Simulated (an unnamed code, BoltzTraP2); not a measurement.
**Band extrema and thermoelectric coefficients of KZnCl3 (invented, perovskite type)**

How do electrons and holes move in KZnCl3 (invented, perovskite type)? Find the band edges, their curvature and the transport coefficients against doping.

Main program and level: unnamed code; DFT PBEsol, scalar-relativistic, plane waves, PAW.

This is a report of a sequence of runs, with most program output left out.

### 1. Starting point

Symmetry: Pm-3m, No. 221, cubic system. Conventional cell: a = 5.100 Å, b = 5.100 Å, c = 5.100 Å, α = 90.00°, β = 90.00°, γ = 90.00°. K has 12 Cl at 3.61 Å nearest. Nearest to Zn lie 6 Cl at 2.55 Å. Nearest to Cl lie 2 Zn at 2.55 Å and 4 K at 3.61 Å. Farther neighbours and most contacts between anions are not listed.

### 2. A first look on a coarse mesh

A coarse mesh with broad smearing shows cheaply whether there is a gap and how far the cell is from rest. The later settings follow from it.

input.yaml reads:

```yaml
crystal:
  lattice:
    - [5.1, 0.0, 0.0]
    - [0.0, 5.1, 0.0]
    - [0.0, 0.0, 5.1]
  atoms:
    - { symbol: K, position: [0.0, 0.0, 0.0] }
    - { symbol: Zn, position: [0.5, 0.5, 0.5] }
    - { symbol: Cl, position: [0.5, 0.5, 0.0] }
    - { symbol: Cl, position: [0.5, 0.0, 0.5] }
    - { symbol: Cl, position: [0.0, 0.5, 0.5] }
kpoints:
  mp_grid: { grid: [4, 4, 4] }
hamiltonian:
  xc: pbesol
scf:
  occupations: { method: gaussian, width: 0.1 }
output:
  forces: true
  stress: true
  eigenvalues: true
```

Command:

```console
> dft run input.yaml --threads 4 --pin off --max-ram 9216MiB --backend cpu --events-out ev --progress --plain --runs-dir out
```

Run time: 0.9 s. Hardware: 4 threads of Intel Xeon Platinum 8259CL at 2.50GHz (Skylake/Cascade Lake), shared host; peak memory 0.48 GiB.

A gap read on the k-mesh alone can miss the band edges.

Numbers from this step:

- free energy: -7986.1747 eV
- pressure: -4.191 GPa
- energy per atom: -1597.2349 eV
- volume per atom: 26.53 Å³
- VBM k: -0.5, -0.5, -0.5
- CBM k: 0, 0, 0
- gap on the ground-state mesh: 1.077 eV
- direct gap on the ground-state mesh: 1.531 eV

The cell starts stretched (-4.2 GPa), and the mesh shows a gap of 1.08 eV.

### 3. Relaxing the structure

Gaps and masses hang on the geometry, which is therefore relaxed at this level first.

input.yaml, the sections that differ from step 2:

```yaml
kpoints:
  mp_grid: { grid: [6, 6, 6] }
scf:
  occupations: { method: gaussian, width: 0.02 }
output:
  forces: true
  stress: true
  eigenvalues: true
  write_density: true
  write_potential: true
  elf: true
  volumetric_format: npy
relax:
  adjacent_minimum: "off"
  f_tol: 0.005
  max_steps: 80
  cell: { stress_tol: 0.05 }
# crystal, hamiltonian: as in step 2
```

It took 7.8 s on 4 threads; peak memory 0.55 GiB.

The steps of the relaxation:

```
step  energy less that of the first step (eV)  largest force component (eV/Å)  pressure (GPa)  volume (Å³)
   1                                   0.0000                          0.0000           -4.19       132.65
   2                                  -0.2208                          0.0000           -1.97       121.60
   3                                  -0.2584                          0.0000            0.75       113.27
   4                                  -0.2626                          0.0000           -0.08       115.46
   5                                  -0.2627                          0.0000            0.00       115.26
  6*                                  -0.2605                          0.0000           -0.01       115.26
```

Relaxation steps marked * repeat the geometry before them on a plane-wave basis chosen anew for their cell, so energy and pressure can jump there.

The run keeps the 48 symmetry operations that it works with, so distortions that break them were not tested.

```
conventional cell, symmetrised  before  after   change
                         a (Å)   5.100  4.867   -4.6 %
                         b (Å)   5.100  4.867   -4.6 %
                         c (Å)   5.100  4.867   -4.6 %
              volume (Å³/atom)   26.53  23.05  -13.1 %
```

The relaxed structure:

```cif
data_structure
_symmetry_space_group_name_H-M 'P 1'
_symmetry_Int_Tables_number 1
_cell_length_a 4.8666
_cell_length_b 4.8666
_cell_length_c 4.8666
_cell_angle_alpha 90.000
_cell_angle_beta 90.000
_cell_angle_gamma 90.000
_cell_volume 115.26
loop_
_atom_site_label
_atom_site_type_symbol
_atom_site_fract_x
_atom_site_fract_y
_atom_site_fract_z
_atom_site_occupancy
K1 K 0.00000 0.00000 0.00000 1
Zn2 Zn 0.50000 0.50000 0.50000 1
Cl3 Cl 0.50000 0.50000 0.00000 1
Cl4 Cl 0.50000 0.00000 0.50000 1
Cl5 Cl 0.00000 0.50000 0.50000 1
```

This step gave:

```yaml
free_energy: -7986.4362 eV
pressure: -0.006481 GPa
energy_per_atom: -1597.2872 eV
volume_per_atom: 23.05 Å³
gap_on_the_ground_state_mesh: 1.541 eV
direct_gap_on_the_ground_state_mesh: 2.073 eV
```

ELF in the ac plane at fractional y = 0.500, with atoms of Zn and Cl within 0.2 Å of it. It is the smooth field of the valence electrons, not physical close to the nuclei.

Ten even steps from '_' (0.00) to '@' (0.88), each cell a mean:
```
____..**@@@@##**%%@@%%==____
..____--##@@@@@@@@@@**..____
++--....--**%%%%##++::__..==
@@##==....::::--::....::**%%
@@@@##--..............++@@@@
%%@@@@++....______..::##@@%%
==##@@**..________..--%%@@**
**%%@@++....______..::%%@@##
@@@@%%==......__....::**@@@@
@@@@**::..............--##@@
##++::__::==++**++--....--**
::..__::**%%@@@@@@##==..__..
____..++@@@@%%##@@@@##--____
____::##@@@@**==%%@@@@++..__
```
Columns run along a (4.9 Å), rows up along c (4.9 Å). Atoms in or near the plane, at fractional coordinates: Zn at (0.50, 0.50), Cl at (0.50, 0.00), Cl at (0.00, 0.50).

Valence density in the ac plane at fractional y = 0.500, with atoms of Zn and Cl within 0.2 Å of it. It is the smooth field of the valence electrons, not physical close to the nuclei.

Ten steps, logarithmic in the rise over the least value, from '0' (0 e/Å³) to '9' (28 e/Å³), each cell a mean:
```
00002333431000
00001233321000
00000122210000
11000111100011
32110122210123
44311367521234
23321489721233
34311478621233
43211244311123
22100111100012
00000112110000
00001233310000
00002343421000
00002432431000
```
Columns run along a (4.9 Å), rows up along c (4.9 Å). Atoms in or near the plane, at fractional coordinates: Zn at (0.50, 0.50), Cl at (0.50, 0.00), Cl at (0.00, 0.50).

Electrostatic potential energy in the ac plane at fractional y = 0.500, with atoms of Zn and Cl within 0.2 Å of it. With pseudopotentials it is smooth inside the atoms' cores, unlike the true potential.

Values in eV, 14 rows by 14 columns, each cell a mean:
```
  9  10  10   9   3 -23 -43 -46 -38  -9   6   9  10   9
 10  10  10   9   6  -6 -23 -28 -16   1   8   9  10  10
  9   9   9   9   8   4  -1  -2   2   6   9   9   9   9
  6   7   8   8   7   5   2   1   3   6   8   9   8   6
-13  -4   4   7   5  -3 -13 -16  -9   2   6   6   1  -9
-42 -30  -7   4   0 -18 -31 -34 -27  -9   3   2 -16 -38
-47 -41 -15   2  -4 -25 -38 -41 -34 -16   1  -2 -28 -46
-46 -37 -11   3  -2 -23 -35 -38 -31 -13   2  -1 -23 -43
-28 -16   0   5   3 -10 -23 -25 -18  -3   5   4  -6 -23
  1   4   7   8   6   3  -2  -4   0   5   7   8   6   3
  8   9   9   9   8   5   3   2   4   7   8   9   9   9
  9  10  10   9   7   0 -11 -15  -7   4   8   9  10  10
  9  10  10   9   4 -16 -37 -41 -30  -4   7   9  10  10
  9   9   9   8   1 -28 -46 -47 -42 -13   6   9  10   9
```
Columns run along a (4.9 Å; values clipped at the 3rd and 97th percentile), rows up along c (4.9 Å). Atoms in or near the plane, at fractional coordinates: Zn at (0.50, 0.50), Cl at (0.50, 0.00), Cl at (0.00, 0.50).

### 4. Relaxing the structure

This relaxation starts from the cell in which the run before ended, with a plane-wave basis chosen for that cell.

input.yaml, the sections that differ from step 3:

```yaml
crystal:
  lattice:
    - [4.8666276659, 0.0, 0.0]
    - [0.0, 4.8666276659, 0.0]
    - [0.0, 0.0, 4.8666276659]
  atoms:
    - { symbol: K, position: [0.0, 0.0, 0.0] }
    - { symbol: Zn, position: [0.5, 0.5, 0.5] }
    - { symbol: Cl, position: [0.5, 0.5, 0.0] }
    - { symbol: Cl, position: [0.5, 0.0, 0.5] }
    - { symbol: Cl, position: [0.0, 0.5, 0.5] }
output:
  forces: true
  stress: true
  eigenvalues: true
# kpoints, hamiltonian, scf, relax: as in step 3
```

Elapsed: 2.4 s, on 4 threads; peak memory 0.52 GiB.

Little changed from the start: no atom moved by 0.005 Å and no cell edge by 0.1 %.

This step gave:

- pressure: -0.006478 GPa

### 5. Tight relaxation

The runs that follow take small differences, which need a base closer to rest than an ordinary relaxation gives.

Changes to input.yaml since step 4:

```diff
@@ -16,3 +16,3 @@
 scf:
-  occupations: { method: gaussian, width: 0.02 }
+  occupations: { method: fixed }
 output:
@@ -23,4 +23,4 @@
   adjacent_minimum: "off"
-  f_tol: 0.005
-  max_steps: 80
-  cell: { stress_tol: 0.05 }
+  f_tol: 0.001
+  max_steps: 60
+  cell: { stress_tol: 0.01 }
```

The job ended after 2.4 s (4 threads; peak memory 0.51 GiB).

Little changed from the start: no atom moved by 0.005 Å and no cell edge by 0.1 %.

This step gave:

| Property | Result |
| --- | --- |
| pressure | -0.006481 GPa |

### 6. Band mesh and path

A mesh of 10×10×10 points at fixed density shows where the extrema lie and feeds the interpolation.

input.yaml, the sections that differ from step 5:

```yaml
kpoints:
  mp_grid: { grid: [6, 6, 6] }
  band_path:
    path:
      - [[0.0, 0.0, 0.0], [0.0, 0.5, 0.0], [0.5, 0.5, 0.0], [0.0, 0.0, 0.0], [0.5, 0.5, 0.5], [0.0, 0.5, 0.0]]
      - [[0.5, 0.5, 0.5], [0.5, 0.5, 0.0]]
    npoints: 8
scf:
  occupations: { method: gaussian, width: 0.01 }
  n_extra_bands: 11
output:
  eigenvalues: true
  boltztrap: { nscf_kmesh: [10, 10, 10] }
checkpoint:
  read: start.run
  write: ck
  compress: false
  write_wavefunctions: false
  write_every: 100000
# crystal, hamiltonian: as in step 5
# relax: removed
```

Wall time 3.3 s (4 threads); peak memory 0.5 GiB; 12 s of CPU time.

The electronic bands at the labelled points (eV, zero at the Fermi level of the run; v1 is the highest filled band, c1 the lowest empty one):

```
    point     v4     v3     v2     v1    c1    c2    c3
        Γ  -1.63  -1.30  -1.30  -1.30  0.77  4.65  6.11
  halfway  -1.74  -1.74  -1.41  -1.41  2.10  5.45  6.54
        X  -1.89  -1.89  -1.48  -1.48  3.84  6.61  6.82
  halfway  -1.92  -1.70  -1.28  -1.17  4.36  7.00  7.34
        M  -1.95  -1.95  -0.81  -0.79  5.84  6.62  6.62
  halfway  -1.80  -1.58  -1.52  -1.10  2.87  6.07  7.08
        Γ  -1.63  -1.30  -1.30  -1.30  0.77  4.65  6.11
  halfway  -2.21  -1.23  -1.10  -1.10  3.38  6.32  7.28
        R  -0.79  -0.77  -0.77  -0.77  5.47  5.47  5.47
  halfway  -1.41  -1.32  -1.15  -1.08  4.67  6.55  6.81
        X  -1.89  -1.89  -1.48  -1.48  3.84  6.61  6.82
jump to R  -0.79  -0.77  -0.77  -0.77  5.47  5.47  5.47
  halfway  -1.21  -1.21  -0.80  -0.78  5.84  6.03  6.03
        M  -1.95  -1.95  -0.81  -0.79  5.84  6.62  6.62
```

The path shows an indirect gap of 1.54 eV (valence top at R, conduction bottom at Γ). The least direct gap is 2.07 eV.

### 7. Effective masses

The curvature is taken from levels at small steps around each extremum, in 13 directions and at two step lengths.

input.yaml, the sections that differ from step 6:

```yaml
kpoints:
  mp_grid: { grid: [6, 6, 6] }
output:
  eigenvalues: true
  eigenstates:
    kpoints:
      - [0.0, 0.0, 0.0]
      - [0.006196383, 0.0, 0.0]
      - [0.0, 0.006196383, 0.0]
      - [0.0, 0.0, 0.006196383]
      - [0.004381504, 0.004381504, 0.0]
      - [0.004381504, -0.004381504, 0.0]
      - [0.004381504, 0.0, 0.004381504]
      - [0.004381504, 0.0, -0.004381504]
      [... 98 more points cut here ...]
# crystal, hamiltonian, scf, checkpoint: as in step 6
```

Wall time 3.9 s (4 threads); peak memory 0.55 GiB; 14 s of CPU time.

This step gave:

```
gap                             : 1.541 eV
least direct gap at the extrema : 2.073 eV
```

Principal masses from central differences at 0.008 and 0.03 1/Å; none where several bands meet, where no mass tensor could be fitted or where the gap at the point is too small for a parabola. Band extrema:

```
      band  point    k1    k2    k3  valleys in the zone  degeneracy  E - E_VBM (eV)  direct gap there (eV)  m1 (m_e)  m2 (m_e)  m3 (m_e)  DOS mass of one valley (m_e)  conductivity mass (m_e)  non-parabolicity (1/eV)
conduction      Γ     0     0     0                    1           1           1.541                  2.073     0.225     0.225     0.225                         0.225                    0.225                        -
   valence      R  -0.5  -0.5  -0.5                    1           3               0                  6.242         -         -         -                             -                        -                        -
```

Cartesian directions of the cell. Directional masses, by row:

```
      band  point  branch from the edge  offset from the edge (eV)  m along 100 (m_e)  m along 010 (m_e)  m along 001 (m_e)  m along 110 (m_e)  m along 101 (m_e)  m along 011 (m_e)  m along 111 (m_e)
conduction      Γ                     1                          0              0.225              0.225              0.225              0.225              0.225              0.225              0.225
   valence      R                     1                          0               27.1               27.1               27.1               2.52               2.52               2.52               1.94
   valence      R                     2                          0              0.776              0.776              0.776               1.08               1.08               1.08                1.1
   valence      R                     3                          0              0.776              0.776              0.776              0.911              0.911              0.911                1.1
```

The band alignment (eV, zero at the valence-band maximum):

```
              energy (eV)
conduction Γ         1.54
   valence R         0.00
   valence R         0.00
   valence R         0.00
```

The refined gap is 1.541 eV, within a few meV of the value on the ground-state mesh. The valence top is threefold here, which spin–orbit coupling would split.

[end of part 1 of 2]

[Launcher and loader lines and one remark on files are left out of these logs.]

[Logs are printed without paths, hosts, clocks, repeated set-up lines and the standing remarks that a program may print on its own settings, such as how far it seeks lower states.]

[Hosts, paths, dates, database ids (printed as entryN), source tags and the programs' standing remarks are cut or masked in the printed files.]
